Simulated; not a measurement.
**TeMoS (1T monolayer (Janus)): a many-body input that goes wrong, and its mend**

Aim: the G0W0 gap of TeMoS (1T monolayer (Janus)). The first input has a fault.

Calculated with an electronic-structure code; G0W0 on PBE, plane waves, PAW; PAW set soft_1.

### Step 1. The starting structure

The cell holds 3 atoms: 1 Mo, 1 S and 1 Te. Its edges and angles: a = 3.321 Å, b = 3.321 Å, c = 30.200 Å, α = 90.0°, β = 90.0°, γ = 120.0°. Vacuum lies along c.

The structure was relaxed with PBE. The runs that relaxed it are not among those shown. Spin-orbit coupling is left out unless a step names it. The Coulomb interaction is cut off across the vacuum.

### Step 2. First try

input.yaml

```yaml
crystal:
  lattice:
    - [3.3210968775, 0.0, 0.0]
    - [-1.6605484387, 2.8761542643, 0.0]
    - [0.0, 0.0, 30.2]
  atoms:
    - { symbol: Mo, position: [0.0, 0.0, 0.5091389458] }
    - { symbol: S, position: [0.3333333333, 0.6666666667, 0.557704859] }
    - { symbol: Te, position: [0.6666666667, 0.3333333333, 0.442295141] }
  periodic: [true, true, false]
kpoints:
  mp_grid: { grid: [6, 6, 1] }
hamiltonian:
  xc: pbe
  pseudopotentials: { kind: paw, paw: { folder: soft_1 } }
scf:
  occupations: { method: fermi_dirac, width: 2.0 }
gw:
  n_empty_bands: 304
  ecut_chi: 60
  qp_bands: [v2, c2]
  qp_kpoints: band_edges
  screening: { model: contour_deformation }
```

Command:

```sh
$ dft run input.yaml --threads 4 --pin off --max-ram 17510MiB --backend cpu --events-out ev --progress --plain --runs-dir out
```

Numbers of over 12 decimals in the logs are rounded to 6 here.

Log:

```text
band count auto-derived: 131 (N_el = 36.0; filled up to band 18; 22 by the electrons, moments and atoms)
Engine: dft, aarch64-unknown-linux-gnu
Pseudopotentials: kind: paw
Pseudopotential: Mo, paw, valence charge 14, recommended cutoff 420 eV (normal), soft_1/Mo.paw
Pseudopotential: S, paw, valence charge 6, recommended cutoff 420 eV (normal), soft_1/S.paw
Pseudopotential: Te, paw, valence charge 16, recommended cutoff 420 eV (normal), soft_1/Te.paw
Functional definition: PBE
  parameter kappa = 0.804
  parameter beta = 0.066725
  exchange = pbe_x(kappa = kappa, mu = beta*pi^2/3)
  correlation = pbe_c(beta = beta)
Crystal: 3 atoms, lattice volume = 288.470 Å³
Basis set: ecut = 420 eV, 5741 PW (Γ)
Bands: 131, of which v1, the nominal top of the filled ones, is band 18 counted from 1 (17 counted from 0)
Symmetry: 6 space group operations
Space group: P3m1 (ITA 156), of the structure as read, at distance tolerance 6.6e-5 Å
k-points: 7 of 36 (time reversal used)
Non-local potential: Mo, projectors of the file, l = 0: 3, l = 1: 2, l = 2: 2, l = 3: 1
Non-local potential: S, projectors of the file, l = 0: 2, l = 1: 2, l = 2: 1
Non-local potential: Te, projectors of the file, l = 0: 2, l = 1: 2, l = 2: 2, l = 3: 1
PAW form: soft (Blöchl's): semilocal exchange-correlation on the pseudo side does not see the compensation charge
PAW one-centre angular grid: Mo, 590 points (default); XC on 64 Gauss nodes
PAW one-centre angular grid: S, 110 points (default); XC on 64 Gauss nodes
PAW one-centre angular grid: Te, 590 points (default); XC on 64 Gauss nodes
Initial density: superposition of atomic densities (neutral atoms: chi_scale 0, normalization atom)
Initial wavefunctions: pseudopotential atomic-orbital guess
Functional: x = pbe(κ = 0.804, μ = 0.219515), c = pbe(β = 0.066725)
SCF iter   1: F=—  HF=-12852.676849 eV  |F-HF|=—  |Δ(HF+E_count)|=         —  Δρ=1.95e-2  dr2=4.66e0  ethr=3.10e-3  ⟨swp⟩=13.4  Hψ=8317  notcnv=0
preconditioner: auto → LDOS  [metal: Δε(μ)=0.626 eV  Ē_g=27.378 eV  σ=2.000 eV  W_gap=0.08  n_scr=18 (ndim 8)  ℏωp=9.3 eV  f_vac=0.746  D(μ)=1.94/eV (n_scr^D=10)  β→1.0]
SCF iter   2: F=—  HF=-12852.189260 eV  |F-HF|=—  |Δ(HF+E_count)|=   4.88e-1  Δρ=7.71e-3  dr2=6.54e-1  ethr=3.10e-3  ⟨swp⟩=2.7  Hψ=1219  notcnv=0
SCF iter   3: F=—  HF=-12852.099563 eV  |F-HF|=—  |Δ(HF+E_count)|=   8.97e-2  Δρ=4.77e-3  dr2=1.16e-1  ethr=1.82e-3  ⟨swp⟩=3.1  Hψ=1717  notcnv=0
SCF iter   4: F=—  HF=-12852.063224 eV  |F-HF|=—  |Δ(HF+E_count)|=   3.63e-2  Δρ=1.22e-3  dr2=9.17e-3  ethr=3.22e-4  ⟨swp⟩=2.1  Hψ=1367  notcnv=0
SCF iter   5: F=—  HF=-12852.061630 eV  |F-HF|=—  |Δ(HF+E_count)|=   1.59e-3  Δρ=2.28e-4  dr2=7.88e-4  ethr=2.55e-5  ⟨swp⟩=3.0  Hψ=1585  notcnv=0
SCF iter   6: F=—  HF=-12852.061473 eV  |F-HF|=—  |Δ(HF+E_count)|=   1.57e-4  Δρ=4.86e-5  dr2=5.72e-5  ethr=2.19e-6  ⟨swp⟩=2.3  Hψ=1520  notcnv=0
SCF iter   7: F=—  HF=-12852.061467 eV  |F-HF|=—  |Δ(HF+E_count)|=   5.80e-6  Δρ=3.07e-5  dr2=6.53e-6  ethr=1.59e-7  ⟨swp⟩=3.6  Hψ=1906  notcnv=0
SCF iter   8: F=-12852.061466 eV  HF=-12852.061466 eV  |F-HF|=9.17e-8  |Δ(HF+E_count)|=   9.47e-7  Δρ=4.24e-6  dr2=7.66e-8  ethr=2.78e-10  ⟨swp⟩=30.6  Hψ=11283  notcnv=0
Error: refused after 8 iterations: slab_electrons_in_vacuum = 1.27e-3 (threshold 1.00e-6); electrons that its smearing lays highest leave the slab for the vacuum on both its sides, from a quarter of the vector that does not repeat out to the cut: the least energy of a wave there at their k-point stands 18.9 eV under their level, and 1.27e-3 e/Å² of theirs stand a quarter out or further, so that the energy and levels  [...]
```

Run time: 15 s. Hardware: 4 threads of Arm Neoverse V1, shared host; peak memory 0.87 GiB.

The column dr2 measures how far the density is from self-consistency, as an energy; F and HF (Harris–Foulkes) agree once it is small.

**Diagnosis.**

Residual by cycle:

cycle, log10 residual and a bar from the least value:
```
        1        0.7 ##############################
        2       -0.2 ###########################
        3       -0.9 ########################
        4       -2.0 ####################
        5       -3.1 ###############
        6       -4.2 ###########
        7       -5.2 #######
        8       -7.1
```

The run ended with an error.

After 8 cycles the residual stands at 7.7e-8.

The program's message: “Error: refused after 8 iterations: slab_electrons_in_vacuum = 1.27e-3 (threshold 1.00e-6); electrons that its smearing lays highest leave the slab for the vacuum on both its sides, from a quarter of t …”

The fault: smeared occupations of electronvolts. A wide smearing fills conduction states and empties valence ones, so the start is no longer the insulator.

### Step 3. A better input

G0W0 replaces the xc potential by the self-energy, built once from these orbitals. Only a window of levels is corrected, while the sums run over the empty bands that the input names. This step takes PAW set soft_1 files.

input.yaml, as its differences from that of step 2:

```diff
@@ -16,6 +16,6 @@
 scf:
-  occupations: { method: fermi_dirac, width: 2.0 }
+  occupations: { method: fixed }
 gw:
-  n_empty_bands: 304
-  ecut_chi: 60
+  n_empty_bands: 259
+  ecut_chi: 54.0
   qp_bands: [v2, c2]
```

Log:

```text
[...]
Crystal: 3 atoms, lattice volume = 288.470 Å³
Basis set: ecut = 420 eV, 5741 PW (Γ)
Bands: 22, of which v1, the nominal top of the filled ones, is band 18 counted from 1 (17 counted from 0)
[... 1 set-up line as in the run before ...]
[...]
k-points: 7 of 36 (time reversal used)
[...]
SCF iter   1: F=—  HF=-12840.383894 eV  |F-HF|=—  |Δ(HF+E_count)|=         —  Δρ=3.11e-2  dr2=5.69e0  ethr=3.10e-3  ⟨swp⟩=7.6  Hψ=932  notcnv=0  defer=14
[...]
SCF iter  11: F=-12839.234103 eV  HF=-12839.234103 eV  |F-HF|=7.28e-8  |Δ(HF+E_count)|=   2.53e-7  Δρ=4.45e-6  dr2=9.10e-8  ethr=2.78e-10  ⟨swp⟩=11.4  Hψ=1235  notcnv=0
SCF 1 converged in 11 iterations: F = -12839.234103 eV  dr2 = 9.10e-8
[...]
NSCF: frozen V_eff on 7 k-points
G₀W₀ screening: q 1/7
[... further progress lines ...]
SCF converged after 11 iterations
Free energy (F): -12839.234103 eV
[...]
0    19     -3.4349   -13.6771    -2.8456   -16.9369  0.6502    -2.9899    -3.0207  root
     0    20     -3.4349   -13.6771    -2.8456   -16.9369  0.6502    -2.9899    -3.0207  root
     1    17     -5.6591   -19.1732     0.9004   -18.6376  0.6181    -5.3084    -5.2943  root
     1    18     -5.3112   -18.4922     0.9722   -17.8013  0.6313    -5.0369    -5.0300  root
     1    19     -3.9332   -13.6420    -2.9307   -16.9724  0.6431    -3.5077    -3.5335  root
     1    20     -3.2484   -14.1736    -3.2292   -17.8326  0.6302    -2.7915    -2.8187  root
[...]
3    19     -3.5685   -16.6805    -4.5205   -21.8174  0.5927    -2.9003    -2.9521  root ?
[...]
5    20     -3.2860   -15.9791    -4.6999   -21.2498  0.5813    -2.6880    -2.7152  root ?
     6    17     -7.9171   -17.7132     2.2999   -15.4540  0.6384    -7.8741    -7.8765  root
     6    18     -4.7811   -16.7567    -0.5273   -17.6075  0.6412    -4.4635    -4.4575  root
     6    19     -4.1631   -15.7323    -2.7560   -18.9862  0.6350    -3.6295    -3.6652  root
     6    20     -3.9355   -15.4998    -3.9678   -20.0323  0.6193    -3.3200    -3.3707  root
[key lines of the parts left out:]
Fermi energy:    -4.781067 eV
```

Wall time 93 s (4 threads); peak memory 2.1 GiB; 5.8 min of CPU time.

Numbers from this step:

```yaml
bands_summed: 277
plane_waves_in_the_screening_matrix: 211
q_points_in_the_mesh: 36
g0w0_gap_on_the_mesh: 0.5836 eV
k_of_the_valence_top: 0.3333, 0.3333, 0
k_of_the_conduction_bottom: 0.1667, 0.1667, 0
starting_gap_on_the_mesh: 0.4578 eV
z_at_the_valence_top: 0.6412
z_at_the_conduction_bottom: 0.6412
least_direct_g0w0_gap_on_the_computed_points: 0.7923 eV
```

The gap on the mesh goes from 0.46 eV to 0.58 eV, a correction of +0.13 eV. Between the two edge states, bare exchange in place of the xc potential would open the gap by 2.54 eV, and correlation takes back 2.42 eV.

### Step 4. What came out

| Property | Result |
| --- | --- |
| first try | crashed after 15 s |
| better run | G0W0 gap on the mesh 0.58 eV (6×6×1 mesh, 259 empty bands, screening to 54 eV, PAW set soft_1 files) |

What this shows: The second run differs in: empty bands, screening cutoff (eV) and smearing (eV). Bands and cutoff are finite, so the gap is not at the basis limit. The miss can reach some tenths of an eV and take either sign; the mesh is an error of its own. The mesh in the plane is coarse for a sheet; gap and any exciton binding can still move on denser ones. The many-body steps are scalar-relativistic: spin-orbit coupling is not in them.

[Paths, hosts, dates, memory and timing lines, banners, echoed tables and standing remarks are left out of the program output.]

[Logs are printed without paths, hosts, clocks, repeated set-up lines and the standing remarks that a program may print on its own settings, such as how far it seeks lower states.]

[Runs of the session that timed out or met a known fault of the program may be left out.]

[Cells called generated may have been cut or substituted from an entry of the Crystallography Open Database or the Materials Project.]

[Hosts, paths, dates, database ids (printed as entryN), source tags and the programs' standing remarks are cut or masked in the printed files.]
